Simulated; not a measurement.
# Current across vacuum gaps: Nb(100) / 4.0 Å vacuum / Nb(100) and others

Aim: how fast does the conductance fall with the vacuum gap, starting from Nb(100) / 4.0 Å vacuum / Nb(100)?

Program: an electronic-structure code. Level of theory: plane-wave DFT, PBE, PAW files; density and current solved under bias between two reservoirs (Landauer), atoms on ideal sites; PAW set soft_1. Results are calculated unless marked as measured.

## 1. Starting point

The cell holds 30 atoms: 30 Nb. Cell: a = 3.306 Å, b = 3.306 Å, c = 64.288 Å, α = 90.0°, β = 90.0°, γ = 90.0°. It derives from Nb. Regions: left lead, 15 atoms (15 Nb); right lead, 15 atoms (15 Nb). Vacuum lies along c.

## 2. The sweep at 4.0 Å

The density is solved on a 6×6 mesh with one point along the slab's normal, since vacuum closes the cell; the transmission takes a finer 14×14 mesh, because tunnelling weighs small parts of the zone. The current is taken at 300 K, and the energy step of 0.036 eV resolves that Fermi function; the density is filled with the wider smearing of 0.1 eV, which the coarser mesh needs. The outer part of each lead acts as a reservoir.

Input file input.yaml:

```yaml
crystal:
  lattice:
    - [3.3063, 0.0, 0.0]
    - [0.0, 3.3063, 0.0]
    - [0.0, 0.0, 64.2882]
  atoms:
    - { symbol: Nb, position: [0.0, 0.0, 0.1088846787] }
    - { symbol: Nb, position: [0.5, 0.5, 0.134599351] }
    - { symbol: Nb, position: [0.0, 0.0, 0.1603140234] }
    - { symbol: Nb, position: [0.5, 0.5, 0.1860286958] }
    - { symbol: Nb, position: [0.0, 0.0, 0.2117433681] }
    - { symbol: Nb, position: [0.5, 0.5, 0.2374580405] }
    - { symbol: Nb, position: [0.0, 0.0, 0.2631727129] }
    - { symbol: Nb, position: [0.5, 0.5, 0.2888873852] }
    - { symbol: Nb, position: [0.0, 0.0, 0.3146020576] }
    - { symbol: Nb, position: [0.5, 0.5, 0.34031673] }
    - { symbol: Nb, position: [0.0, 0.0, 0.3660314023] }
    - { symbol: Nb, position: [0.5, 0.5, 0.3917460747] }
    - { symbol: Nb, position: [0.0, 0.0, 0.4174607471] }
    - { symbol: Nb, position: [0.5, 0.5, 0.4431754194] }
    - { symbol: Nb, position: [0.0, 0.0, 0.4688900918] }
    - { symbol: Nb, position: [0.0, 0.0, 0.5311099082] }
    - { symbol: Nb, position: [0.5, 0.5, 0.5568245806] }
    - { symbol: Nb, position: [0.0, 0.0, 0.5825392529] }
    - { symbol: Nb, position: [0.5, 0.5, 0.6082539253] }
    - { symbol: Nb, position: [0.0, 0.0, 0.6339685977] }
    - { symbol: Nb, position: [0.5, 0.5, 0.65968327] }
    - { symbol: Nb, position: [0.0, 0.0, 0.6853979424] }
    - { symbol: Nb, position: [0.5, 0.5, 0.7111126148] }
    - { symbol: Nb, position: [0.0, 0.0, 0.7368272871] }
    - { symbol: Nb, position: [0.5, 0.5, 0.7625419595] }
    - { symbol: Nb, position: [0.0, 0.0, 0.7882566319] }
    - { symbol: Nb, position: [0.5, 0.5, 0.8139713042] }
    - { symbol: Nb, position: [0.0, 0.0, 0.8396859766] }
    - { symbol: Nb, position: [0.5, 0.5, 0.865400649] }
    - { symbol: Nb, position: [0.0, 0.0, 0.8911153213] }
kpoints:
  mp_grid: { grid: [6, 6, 1] }
hamiltonian:
  xc: pbe
  pseudopotentials: { kind: paw, paw: { folder: soft_1 } }
scf:
  occupations: { method: fermi_dirac, width: 0.1 }
  max_iter: 80
output:
  current_voltage:
    leads: [[6, 8], [21, 23]]
    bias: [0.4, 0.8]
    kmesh: [14, 14]
    de: 0.036
    electrode_ends: [14, 15]
  write_potential: true
  write_density: true
  volumetric_format: npy
  elf: true
```

Started as:

```console
dft run input.yaml --threads 4 --pin off --max-ram 15360MiB --backend cpu --events-out ev --progress --plain --runs-dir out
```

Numbers of over 12 decimals in the logs are rounded to 6 here.

Output:

```text
Engine: dft, aarch64-unknown-linux-gnu
Pseudopotentials: kind: paw
Pseudopotential: Nb, paw, valence charge 13, recommended cutoff 420 eV (normal), soft_1/Nb.paw
Functional definition: PBE
  parameter kappa = 0.804
  parameter beta = 0.066725
  exchange = pbe_x(kappa = kappa, mu = beta*pi^2/3)
  correlation = pbe_c(beta = beta)
Crystal: 30 atoms, lattice volume = 702.774 Å³
Basis set: ecut = 420 eV, 13903 PW (Γ)
Bands: 234, of which v1, the nominal top of the filled ones, is band 195 counted from 1 (194 counted from 0)
Symmetry: 16 space group operations
Space group: P4/mmm (ITA 123), of the structure as read, at distance tolerance 8.9e-5 Å
k-points: 10 of 36
Non-local potential: Nb, projectors of the file, l = 0: 3, l = 1: 2, l = 2: 2, l = 3: 1
PAW form: soft (Blöchl's): semilocal exchange-correlation on the pseudo side does not see the compensation charge
PAW one-centre angular grid: Nb, 590 points (default); XC on 64 Gauss nodes
Initial density: superposition of atomic densities (neutral atoms: chi_scale 0, normalization atom)
Initial wavefunctions: pseudopotential atomic-orbital guess
Functional: x = pbe(κ = 0.804, μ = 0.219515), c = pbe(β = 0.066725)
SCF iter   1: F=—  HF=-136589.318464 eV  |F-HF|=—  |Δ(HF+E_count)|=         —  Δρ=7.96e-2  dr2=7.91e2  ethr=3.10e-3  ⟨swp⟩=8.0  Hψ=10481  notcnv=0
preconditioner: auto → LDOS  [metal: Δε(μ)=0.015 eV  Ē_g=3.860 eV  σ=0.100 eV  W_gap=0.04  n_scr=182 (ndim 8)  ℏωp=17.2 eV  f_vac=0.173  D(μ)=29.34/eV (n_scr^D=264)  β→1.0]
SCF iter   2: F=—  HF=-136581.104033 eV  |F-HF|=—  |Δ(HF+E_count)|=    8.21e0  Δρ=8.64e-2  dr2=2.02e3  ethr=3.10e-3  ⟨swp⟩=12.0  Hψ=14152  notcnv=0  defer=44  recentre
SCF iter   3: F=—  HF=-136569.191894 eV  |F-HF|=—  |Δ(HF+E_count)|=    1.19e1  Δρ=4.07e-2  dr2=2.87e2  ethr=3.10e-3  ⟨swp⟩=9.5  Hψ=9359  notcnv=0  defer=10
SCF iter   4: F=—  HF=-136564.058547 eV  |F-HF|=—  |Δ(HF+E_count)|=    5.13e0  Δρ=6.54e-3  dr2=1.49e1  ethr=3.10e-3  ⟨swp⟩=6.9  Hψ=5446  notcnv=0  defer=16
SCF iter   5: F=—  HF=-136563.831121 eV  |F-HF|=—  |Δ(HF+E_count)|=   2.27e-1  Δρ=2.63e-3  dr2=9.69e-1  ethr=3.10e-3  ⟨swp⟩=2.4  Hψ=2940  notcnv=0  defer=14
SCF iter   6: F=—  HF=-136563.792673 eV  |F-HF|=—  |Δ(HF+E_count)|=   3.84e-2  Δρ=1.24e-3  dr2=7.07e-1  ethr=2.49e-4  ⟨swp⟩=2.8  Hψ=3271  notcnv=0  defer=16
SCF iter   7: F=—  HF=-136563.789853 eV  |F-HF|=—  |Δ(HF+E_count)|=   2.82e-3  Δρ=7.90e-4  dr2=3.20e-1  ethr=1.81e-4  ⟨swp⟩=1.7  Hψ=2423  notcnv=0  defer=16
SCF iter   8: F=—  HF=-136563.785662 eV  |F-HF|=—  |Δ(HF+E_count)|=   4.19e-3  Δρ=2.99e-4  dr2=2.58e-2  ethr=8.21e-5  ⟨swp⟩=1.9  Hψ=2730  notcnv=0  defer=16
SCF iter   9: F=—  HF=-136563.785214 eV  |F-HF|=—  |Δ(HF+E_count)|=   4.48e-4  Δρ=6.33e-5  dr2=1.47e-3  ethr=6.60e-6  ⟨swp⟩=2.0  Hψ=2895  notcnv=0  defer=16
SCF iter  10: F=—  HF=-136563.785338 eV  |F-HF|=—  |Δ(HF+E_count)|=   1.24e-4  Δρ=3.20e-5  dr2=8.50e-5  ethr=3.77e-7  ⟨swp⟩=2.6  Hψ=3060  notcnv=0  defer=5
SCF iter  11: F=—  HF=-136563.786478 eV  |F-HF|=—  |Δ(HF+E_count)|=   1.14e-3  Δρ=1.35e-5  dr2=2.79e-5  ethr=2.18e-8  ⟨swp⟩=2.1  Hψ=3535  notcnv=0  defer=5
SCF iter  12: F=—  HF=-136563.786478 eV  |F-HF|=—  |Δ(HF+E_count)|=   2.05e-7  Δρ=3.25e-6  dr2=5.87e-7  ethr=7.14e-9  ⟨swp⟩=1.5  Hψ=2399  notcnv=0  defer=5
SCF iter  13: F=-136563.786478 eV  HF=-136563.786478 eV  |F-HF|=3.57e-8  |Δ(HF+E_count)|=   7.09e-8  Δρ=1.33e-6  dr2=4.46e-8  ethr=2.56e-11  ⟨swp⟩=31.0  Hψ=10602  notcnv=0
SCF 1 converged in 13 iterations: F = -136563.786478 eV  dr2 = 4.46e-8
  greatest PAW one-centre occupation: 0.998 electrons in one spin orbital (limit 2), on the Nb atom at site 16 (counted from 0), in its partial waves of l = 0
bias +0 V, iteration  1: dr2 2.10e-1 eV, mean Fermi level 12.9888 eV
bias +0 V, iteration  2: dr2 1.84e-3 eV, mean Fermi level 12.9885 eV
bias +0 V, iteration  3: dr2 2.86e-4 eV, mean Fermi level 12.9892 eV
bias +0 V, iteration  4: dr2 1.45e-5 eV, mean Fermi level 12.9892 eV
bias +0 V, iteration  5: dr2 1.53e-6 eV, mean Fermi level 12.9893 eV
bias +0 V, iteration  6: dr2 4.55e-8 eV, mean Fermi level 12.9893 eV
bias +0.4 V, iteration  1: dr2 7.49e2 eV, mean Fermi level 12.9977 eV
bias +0.4 V, iteration  2: dr2 3.85e1 eV, mean Fermi level 12.9859 eV
bias +0.4 V, iteration  3: dr2 1.13e0 eV, mean Fermi level 12.9891 eV
bias +0.4 V, iteration  4: dr2 1.45e-2 eV, mean Fermi level 12.9879 eV
bias +0.4 V, iteration  5: dr2 2.57e-4 eV, mean Fermi level 12.9878 eV
bias +0.4 V, iteration  6: dr2 4.73e-5 eV, mean Fermi level 12.9876 eV
bias +0.4 V, iteration  7: dr2 5.73e-6 eV, mean Fermi level 12.9876 eV
bias +0.4 V, iteration  8: dr2 4.45e-7 eV, mean Fermi level 12.9875 eV
bias +0.4 V, iteration  9: dr2 1.02e-7 eV, mean Fermi level 12.9875 eV
bias +0.4 V, iteration 10: dr2 4.56e-9 eV, mean Fermi level 12.9875 eV
bias +0.8 V, iteration  1: dr2 1.23e0 eV, mean Fermi level 12.9828 eV
bias +0.8 V, iteration  2: dr2 1.36e-1 eV, mean Fermi level 12.9810 eV
bias +0.8 V, iteration  3: dr2 2.07e-2 eV, mean Fermi level 12.9811 eV
bias +0.8 V, iteration  4: dr2 7.82e-4 eV, mean Fermi level 12.9808 eV
bias +0.8 V, iteration  5: dr2 3.64e-5 eV, mean Fermi level 12.9809 eV
bias +0.8 V, iteration  6: dr2 2.94e-6 eV, mean Fermi level 12.9809 eV
bias +0.8 V, iteration  7: dr2 1.93e-7 eV, mean Fermi level 12.9809 eV
bias +0.8 V, iteration  8: dr2 1.08e-7 eV, mean Fermi level 12.9809 eV
bias +0.8 V, iteration  9: dr2 3.24e-9 eV, mean Fermi level 12.9809 eV
transmission: 155 of 1548 steps passed
transmission: 311 of 1548 steps passed
[...]
transmission: 1548 of 1548 steps passed
WARN: The output density's exchange-correlation potential varies sharply where the density is thin. Do not read a vacuum level from v_tot or v_xc, or from such a field of the output density. On a cell that repeats whose density bears no net charge and no dipole along the vacuum's axis use v_es (v_loc + v_h of the components); under efield.dipole_correction with no amplitude use v_es + v_field, which holds any externa [...]
SCF converged after 13 iterations
Free energy (F): -136563.786478 eV
Harris-Foulkes:  -136563.786478 eV  (|F-HF|=3.57e-8)
Internal energy: -136562.464793 eV  (E = F + TS)
E sigma→0 (E₀):  -136563.125636 eV
Entropy (-TS):   -1.321685 eV (-44.056 meV/atom)
Fermi energy:    12.984216 eV
--- Per-component energies (eV) ---
  E_band       = -3933.512668
  E_kinetic    = 11174.175395
  E_local      = -441478.963994  (includes V_loc(G=0)·N_el)
  E_nonlocal   = 2852.929271
  E_hartree    = 216528.536894
  E_xc         = -4960.846243
  E_vxc        = -6004.716385  (∫ρ·V_xc dr)
  E_paw        = -92466.537425  (= ΣΔE_a)
  E_vpaw       = -3533.900386  (= ΣTr[D̂ρ^β])
  E_aug_tail   = 0.001204  (compensation charges beyond the density's cutoff)
  E_ewald      = 171788.240105
  E_smearing   = -1.321685  (= −TS)
  E_closure    = -0.000000  (closes the sum)
  Σ components = -136563.786478   (vs F -136563.786478, Δ=0.00e0)
--- Band table (eV; the first three rows and the last of 10) ---
  k-point 0: bands = [... 191 lower, 13.3136, 13.3136, 13.3432, 13.3433, 13.4058, 13.4058, 13.4159, 13.4159, ... 35 higher]
  k-point 1: bands = [... 191 lower, 13.0417, 13.0468, 13.1149, 13.1266, 13.2264, 13.2332, 13.3391, 13.3410, ... 35 higher]
  k-point 2: bands = [... 191 lower, 13.1279, 13.1903, 13.1928, 13.1961, 13.2188, 13.2426, 13.3076, 13.3370, ... 35 higher]
  k-point 9: bands = [... 191 lower, 13.1589, 13.2048, 13.2048, 13.7190, 13.7190, 13.7740, 13.7740, 14.3076, ... 35 higher]
--- Current–voltage curve ---
  leads      : [6, 8] from 7.00 to 30.14 and [21, 23] from 34.14 to 57.29 Å, reservoirs outside 21.73 and 42.56
  electrodes : end at 30.14 and 34.14 Å
  density    : 398 bands, filled at a thermal energy of 1.000e-1 eV; current at 300 K
  bias (V)   current (A)   every other point   every other energy   edges, levels   drop (V)   electrons moved   misfit (meV)   iterations
        +0      0.0000e0            0.0000e0             0.0000e0        0.0000e0     +0.000            0.00e0           55.5   6
      +0.4     1.3114e-5           1.2179e-5            1.3138e-5       7.6177e-8     +0.339           3.34e-3           63.2   10
      +0.8     1.5903e-5           1.4427e-5            1.5902e-5       5.9007e-7     +0.702           4.06e-3           78.4   9
  At 0 V the conductance is 4.2530e-5 S, 3.8905e14 S/m².
```

The job ended after 23 min (4 threads of Arm Neoverse V1, shared host; peak memory 7.8 GiB).

Numbers from this step:

| Item | Value |
| --- | --- |
| free energy | -136563.7865 eV |
| energy at zero smearing | -136563.1256 eV |
| Fermi energy | 12.98 eV |
| conductance at 0 V | 3.89e14 S/m² |
| conductance at 0 V per cell | 0.5489 G₀ |
| current at 0.4 V | 1.31e-5 A |
| voltage drop at 0.4 V | 0.3394 V |
| current at 0.8 V | 1.59e-5 A |
| voltage drop at 0.8 V | 0.7016 V |
| cell area | 10.93 Å² |
| I/V at the lowest positive bias, per cell | 0.4231 G₀ |

Cell area 10.932 Å². The current through one cell, I by bias:

| bias (V) | current through one cell, I (μA) |
| --- | --- |
| 0.000 | 0 |
| 0.400 | 13.1 |
| 0.800 | 15.9 |

Curves for up to five of the biases; the window between the two Fermi levels is ±V/2. Table of transmission per spin, zone mean by energy, zero at the mean Fermi level; read off at these points:

| energy (eV) | 0 V | 0.4 V | 0.8 V |
| --- | --- | --- | --- |
| -0.684 | - | - | 0.180 |
| -0.648 | - | - | 0.246 |
| -0.612 | - | - | 0.241 |
| -0.576 | - | - | 0.254 |
| -0.540 | - | - | 0.194 |
| -0.504 | - | - | 0.182 |
| -0.468 | - | 0.246 | 0.187 |
| -0.432 | - | 0.288 | 0.179 |
| -0.396 | - | 0.286 | 0.185 |
| -0.360 | - | 0.270 | 0.200 |
| -0.324 | - | 0.284 | 0.190 |
| -0.288 | 0.459 | 0.320 | 0.196 |
| -0.252 | 0.493 | 0.317 | 0.227 |
| -0.216 | 0.514 | 0.341 | 0.224 |
| -0.180 | 0.526 | 0.323 | 0.199 |
| -0.144 | 0.544 | 0.386 | 0.195 |
| -0.108 | 0.555 | 0.450 | 0.220 |
| -0.072 | 0.554 | 0.478 | 0.215 |
| -0.036 | 0.551 | 0.475 | 0.220 |
| 0.000 | 0.545 | 0.471 | 0.227 |
| 0.036 | 0.566 | 0.482 | 0.310 |
| 0.072 | 0.531 | 0.463 | 0.337 |
| 0.108 | 0.468 | 0.424 | 0.363 |
| 0.144 | 0.456 | 0.376 | 0.330 |
| 0.180 | 0.418 | 0.347 | 0.336 |
| 0.216 | 0.389 | 0.335 | 0.330 |
| 0.252 | 0.407 | 0.319 | 0.292 |
| 0.288 | 0.377 | 0.270 | 0.291 |
| 0.324 | - | 0.267 | 0.281 |
| 0.360 | - | 0.266 | 0.279 |
| 0.396 | - | 0.282 | 0.255 |
| 0.432 | - | 0.282 | 0.230 |
| 0.468 | - | 0.279 | 0.222 |
| 0.504 | - | - | 0.210 |
| 0.540 | - | - | 0.200 |
| 0.576 | - | - | 0.212 |
| 0.612 | - | - | 0.249 |
| 0.648 | - | - | 0.246 |
| 0.684 | - | - | 0.244 |

The open channels of the leads at 0 V, zone mean by energy, zero at the Fermi level:

| energy (eV) | channels left | channels right |
| --- | --- | --- |
| -0.288 | 3.34 | 3.34 |
| -0.252 | 3.34 | 3.34 |
| -0.216 | 3.18 | 3.18 |
| -0.180 | 3.06 | 3.06 |
| -0.144 | 2.89 | 2.89 |
| -0.108 | 2.87 | 2.87 |
| -0.072 | 2.85 | 2.85 |
| -0.036 | 2.83 | 2.83 |
| 0.000 | 2.71 | 2.71 |
| 0.036 | 2.57 | 2.57 |
| 0.072 | 2.57 | 2.57 |
| 0.108 | 2.48 | 2.48 |
| 0.144 | 2.32 | 2.32 |
| 0.180 | 2.16 | 2.16 |
| 0.216 | 1.97 | 1.97 |
| 0.252 | 1.93 | 1.93 |
| 0.288 | 1.73 | 1.73 |

The Hartree potential energy less that at 0 V, planar mean by z:

| z (Å) | 0.4 V (eV) | 0.8 V (eV) |
| --- | --- | --- |
| 2 | 0.0843 | 0.166 |
| 4 | 0.166 | 0.329 |
| 6 | 0.202 | 0.400 |
| 8 | 0.198 | 0.391 |
| 10 | 0.198 | 0.391 |
| 12 | 0.195 | 0.388 |
| 14 | 0.193 | 0.383 |
| 16 | 0.189 | 0.378 |
| 18 | 0.179 | 0.362 |
| 20 | 0.170 | 0.346 |
| 22 | 0.163 | 0.332 |
| 24 | 0.160 | 0.328 |
| 26 | 0.159 | 0.318 |
| 28 | 0.134 | 0.270 |
| 30 | 0.153 | 0.322 |
| 32 | 0.0537 | 0.149 |
| 34 | -0.0953 | -0.128 |
| 36 | -0.127 | -0.257 |
| 38 | -0.159 | -0.332 |
| 40 | -0.177 | -0.373 |
| 42 | -0.177 | -0.372 |
| 44 | -0.178 | -0.374 |
| 46 | -0.185 | -0.387 |
| 48 | -0.189 | -0.389 |
| 50 | -0.197 | -0.401 |
| 52 | -0.199 | -0.404 |
| 54 | -0.201 | -0.407 |
| 56 | -0.201 | -0.407 |
| 58 | -0.204 | -0.412 |
| 60 | -0.180 | -0.363 |
| 62 | -0.0998 | -0.202 |
| 64 | -0.0140 | -0.0304 |

ELF in the ca plane at fractional y = 0.000, with atoms of Nb within 0.2 Å of it. It is the smooth field of the valence electrons, not physical close to the nuclei.

Ten even steps from '0' (0.00) to '9' (0.74), each cell a mean:
```
26968833425968833524977942544977962110000000
34788535633788634643788634653689731110000000
53333346653333346654333345664343211111000000
65433565565433565566433465566643222221000000
66544665556544565556544565457753322221000000
54322356654322356665322356665432212211000000
43565335643566435653466435663467521111000000
25999734534999834534899833644899951110000000
26836933426935942425945942535954972100000000
```
Columns run along c (16.0 Å, from fractional 0.72 to 0.97 of the cell), rows up along a (3.3 Å). Atoms in or near the plane, at fractional coordinates: Nb at (0.74, 0.00), Nb at (0.79, 0.00), Nb at (0.84, 0.00), Nb at (0.89, 0.00).

Electrostatic potential energy in the ca plane at fractional y = 0.000, with atoms of Nb within 0.2 Å of it. With pseudopotentials it is smooth inside the atoms' cores, unlike the true potential.

Values in eV, 5 rows by 16 columns, each cell a mean:
```
 -8 -41   5   6 -41  -9  12 -29 -26  13 -12 -40   5  16  17  17
 11   3  13  13   3  10  14   6   6  14  10   2  13  16  17  17
 14  13  15  15  13  14  14  14  14  14  14  13  15  16  17  17
  6  -9  12  12  -8   6  14  -3  -1  14   5  -9  11  16  17  17
-13 -49   3   3 -49 -14  12 -36 -34  12 -18 -48   3  15  17  17
```
Columns run along c (16.0 Å, from fractional 0.72 to 0.97 of the cell; values clipped at the 3rd and 97th percentile), rows up along a (3.3 Å). Atoms in or near the plane, at fractional coordinates: Nb at (0.74, 0.00), Nb at (0.79, 0.00), Nb at (0.84, 0.00), Nb at (0.89, 0.00).

Valence density in the ca plane at fractional y = 0.000, with atoms of Nb within 0.2 Å of it. It is the smooth field of the valence electrons, not physical close to the nuclei.

Ten even steps from '0' (0.0 e/Å³) to '9' (5.0 e/Å³), each cell a mean:
```
02799410002799510001699510001699610000000000
01354200001354200000255200000255200000000000
00011000000011000000011000000011000000000000
00000000000000000000000000000000000000000000
00000000000000000000000000000000000000000000
00000000000000000000000000000000000000000000
00122100000122100000122100000122100000000000
02587300001587410001488410001488510000000000
03899510002899610002799610001799720000000000
```
Columns run along c (16.0 Å, from fractional 0.72 to 0.97 of the cell), rows up along a (3.3 Å). Atoms in or near the plane, at fractional coordinates: Nb at (0.74, 0.00), Nb at (0.79, 0.00), Nb at (0.84, 0.00), Nb at (0.89, 0.00).

I/V at 0.4 V is 0.4231 G0 per cell. The conductance at 0 V is 1.3 times that: the 0 V transmission averaged over ±0.2 eV is 0.52; the step from there to 0.42 is the change of the transmission under bias.

By hand: at 0.8 V the transmission averages 0.257 per spin between −V/2 and V/2, so I ≈ G0 T V = 7.748×10⁻⁵ S × 0.257 × 0.8 V = 1.6e-5 A, against 1.6e-5 A from the program's sum.

(Continued in part 2 of 2.)

[Logs are printed without paths, hosts, clocks, repeated set-up lines and the standing remarks that a program may print on its own settings, such as how far it seeks lower states.]

[Hosts, paths, dates, database ids (printed as entryN), source tags and the programs' standing remarks are cut or masked in the printed files.]
